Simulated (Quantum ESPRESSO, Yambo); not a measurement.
# BP (honeycomb monolayer): G0W0 on several meshes in Yambo, part 2 of 2

Aim: the GW shift of BP (honeycomb monolayer) against the k mesh.

Quantum ESPRESSO 7.5 and Yambo 5.3.0; PBE and many-body steps on it, plane waves. Known limits of the many-body steps: not at the basis limit.

So far. Step 4 (12×12×1): The gap on the mesh goes from 0.90 eV to 1.93 eV, a correction of +1.03 eV. Step 5 (Empty states on the mesh, 6×6×1 mesh, 81 bands): On this mesh the gap is 0.899 eV.

### Step 6. Conversion and set-up

This step: Yambo 5.3.0; conversion and set-up on PBE, plane waves, norm-conserving pseudopotentials.

Started as:

```console
$ (cd o/x.save; p2y > p2y.log; mv SAVE ../..); yambo > setup.log
```

What it wrote:

```text
 Yambo, version 5.3.0

 [02] CORE Variables Setup
 =========================

  [02.01] Unit cells
  ==================

  Cell kind             :  HCP
  Atoms in the cell     :  B  P
  number of B  atoms    :  1
  number of P  atoms    :  1

  List of atomic masses
  Mass of B     :  10.81000
  Mass of P     :  30.97400

  List of atomic coordinates    : [cc]
  B1       : -0.30358E-09   3.5055       13.228      order 1
  P1       :   3.03583   1.75274  13.22808  order 2

  Alat factors          :   6.07166   5.25821  26.45617 [a.u.]
  Direct lattice volume :  844.6423 [a.u.]
[...]
BZ  Q-points                                      :   36

 K/Q-points units:
 rlu = crystal or reduced units; cc = cartesian coordinates; iku = interal k-units

 Q [1]          [rlu]:  0.000000  0.000000  0.000000
 Q [2]          [rlu]: -0.12556E-17  0.16667       0.0000
 Q [3]          [rlu]: -0.25112E-17  0.33333       0.0000
 Q [4]          [rlu]:  0.37668E-17 -0.50000       0.0000
 Q [5]          [rlu]:  0.166667  0.166667  0.000000
 Q [6]          [rlu]:  0.166667  0.333333  0.000000
 Q [7]          [rlu]:  0.333333  0.333333  0.000000

  [03.01] X indexes
  =================

   [03.01.01] Sigma indexes
   ========================

 [06] Game Over & Game summary
```

### Step 7. 6×6×1

This step: G0W0 on PBE, plane waves, norm-conserving pseudopotentials.

gw11.in

```
HF_and_locXC
gw0
dyson
ppa
em1d
rim_cut
rim_w
RandQpts= 3000000
RandGvec= 100 RL
CUTGeo= "slab z"
RandGvecW= 9 RL
EXXRLvcs= 68 Ry
VXCRLvcs= 272 Ry
Chimod= "HARTREE"
% BndsRnXp
 1 | 81 |
%
NGsBlkXp= 9.5 Ry
% LongDrXp
 1 | 1 | 0 |
%
% GbndRnge
 1 | 81 |
%
DysSolver= "n"
ExtendOut
PPAPntXp= 27.21138 eV
% QPkrange
 7 | 7 | 3 | 6 |
 1 | 1 | 3 | 6 |
%
```

Started as:

```console
$ OMP_NUM_THREADS=1 mpirun -n 4 yambo -F gw11.in -J gw11 -C gw11 > gw11.log
```

What it wrote:

```text
 Yambo, version 5.3.0

 [02] CORE Variables Setup
 =========================

  [... cell, symmetries and grids as in the set-up ...]

  [02.05] Energies & Occupations
  ==============================

  [X] === General ===
  [X] Electronic Temperature                        :  0.000000  0.000000 [eV K]
  [X] Bosonic    Temperature                        :  0.000000  0.000000 [eV K]
  [X] Finite Temperature mode                       : no
  [X] El. density                                   :  0.63917E+23 [cm-3]
  [X] Fermi Level                                   : -2.490659 [eV]

  [X] === Gaps and Widths ===
  [X] Conduction Band Min                           :  0.898579 [eV]
  [X] Valence Band Max                              :  0.000000 [eV]
  [X] Filled Bands                                  :   4
  [X] Empty Bands                                   :    5   81
  [X] Direct Gap                                    :  0.898579 [eV]
  [X] Direct Gap localized at k                     :   7
  [X] Indirect Gap                                  :  0.898579 [eV]
  [X] Indirect Gap between kpts                     :   7   7
  [X] Last valence band width                       :  2.797049 [eV]
  [X] 1st conduction band width                     :  3.651641 [eV]

 [03] Transferred momenta grid and indexing
 ==========================================

 IBZ Q-points                                      :   7
 BZ  Q-points                                      :   36

 K/Q-points units:
 rlu = crystal or reduced units; cc = cartesian coordinates; iku = interal k-units

 Q [1]          [rlu]:  0.000000  0.000000  0.000000
 Q [2]          [rlu]: -0.12556E-17  0.16667       0.0000
 Q [3]          [rlu]: -0.25112E-17  0.33333       0.0000
[...]
RL volume               :  0.293675 [a.u.]
  Integrated volume       :  0.293665 [a.u.]

  [09.03] RIM integrals
  =====================

  Comparison between head Wc = W - v averages: < Wc > [au] RIM-W/RIM

   < -Wc [Q = 1] > 0.475645E-1 0.101129E-3 * < -Wc [Q = 2] > 0.004701 0.004477
   < -Wc [Q = 3] > 0.749919E-3 0.729618E-3 * < -Wc [Q = 4] > 0.238051E-3 0.234826E-3
   < -Wc [Q = 5] > 0.001117 0.001078 * < -Wc [Q = 6] > 0.341095E-3 0.335484E-3
   < -Wc [Q = 7] > 0.157132E-3 0.155573E-3

  Comparison between head Wc = W - v averages: < Wc > [au] RIM-W/RIM

   < -Wc [G = 1,G`=0] > 0.475645E-1 0.101129E-3 * < -Wc [G = 2,G`=0] >-0.002529 0.000000
   < -Wc [G = 3,G`=0] >-0.002529 0.000000 * < -Wc [G = 4,G`=0] > 0.216893E-3  0.00000
   < -Wc [G = 5,G`=0] > 0.216893E-3  0.00000 * < -Wc [G = 6,G`=0] >-0.751183E-4  0.00000
   < -Wc [G = 7,G`=0] >-0.751183E-4  0.00000 * < -Wc [G = 8,G`=0] >-0.478778E-5  0.00000
   < -Wc [G = 9,G`=0] >-0.478778E-5  0.00000

 [10] G0W0 (W PPA)
 =================

 [  GW  ] Bands range     :    1   81
 [GW/PPA] G damping       :  0.100000 [eV]

 QP @ state[ 1 ] K range:  1  1
 QP @ state[ 1 ] b range:   3   6
 QP @ state[ 2 ] K range:   7   7
 QP @ state[ 2 ] b range:   3   6

  Sc/G bands                                       :    1   81
  Sc/G damping                                     :  0.100000 ev
  Sc bands terminator                              : no
  Sx RL components                                 :   7923

  QP @ state[ 1 ] K range                          :  1  1
  QP @ state[ 1 ] b range                          :   3   6
  QP @ state[ 2 ] K range                          :   7   7
  QP @ state[ 2 ] b range                          :   3   6
  GF energies kind                                 : Perdew, Burke & Ernzerhof(X)+Perdew, Burke & Ernzerhof(C)
  GF WF`s kind                                     : Perdew, Burke & Ernzerhof(X)+Perdew, Burke & Ernzerhof(C)
  Xs energies kind                                 : Perdew, Burke & Ernzerhof(X)+Perdew, Burke & Ernzerhof(C)
  Xs WF`s kind                                     : Perdew, Burke & Ernzerhof(X)+Perdew, Burke & Ernzerhof(C)

 [14] Game Over & Game summary
```

This step gave:

* G0W0 gap on the points computed: 1.843 eV
* starting gap on the mesh: 0.8986 eV
* k of the valence top: 0.3333, 0.3333, 0
* k of the conduction bottom: 0.3333, 0.3333, 0
* least direct G0W0 gap on the computed points: 1.843 eV
* Z at the valence top: 0.6729
* Z at the conduction bottom: 0.6686

Against G0W0 in Yambo (12×12×1 mesh, 81 bands, screening to 129.3 eV, Godby-Needs plasmon pole), the gap moves by −0.086 eV.

### Step 8. The runs together

```csv
run,mesh,bands,screening cutoff (eV),DFT gap (eV),gap on the mesh (eV),direct (eV)
12×12×1,12×12×1,81,129.3,0.899,1.929,1.929
6×6×1,6×6×1,81,129.3,0.899,1.843,1.843
```

### Step 9. Summary of results

```json
{
  "12×12×1": "1.929 eV",
  "6×6×1": "1.843 eV",
  "known limits": "not at the basis limit"
}
```

In words: 6×6×1: −0.086 eV against 12×12×1. Bands and cutoff are finite, so the gap is not at the basis limit. The miss can reach some tenths of an eV and take either sign; the mesh is an error of its own. In the G0W0 runs levels were corrected at 2 k points alone, so a gap called «on the mesh» is the least over those, and an edge elsewhere would be missed.

[Paths, hosts, dates, memory and timing lines, banners, echoed tables and standing remarks are left out of the program output.]

[Logs are printed without paths, hosts, clocks, repeated set-up lines and the standing remarks that a program may print on its own settings, such as how far it seeks lower states.]

[Runs of the session that timed out or met a known fault of the program may be left out.]

[Hosts, paths, dates, database ids (printed as entryN), source tags and the programs' standing remarks are cut or masked in the printed files.]
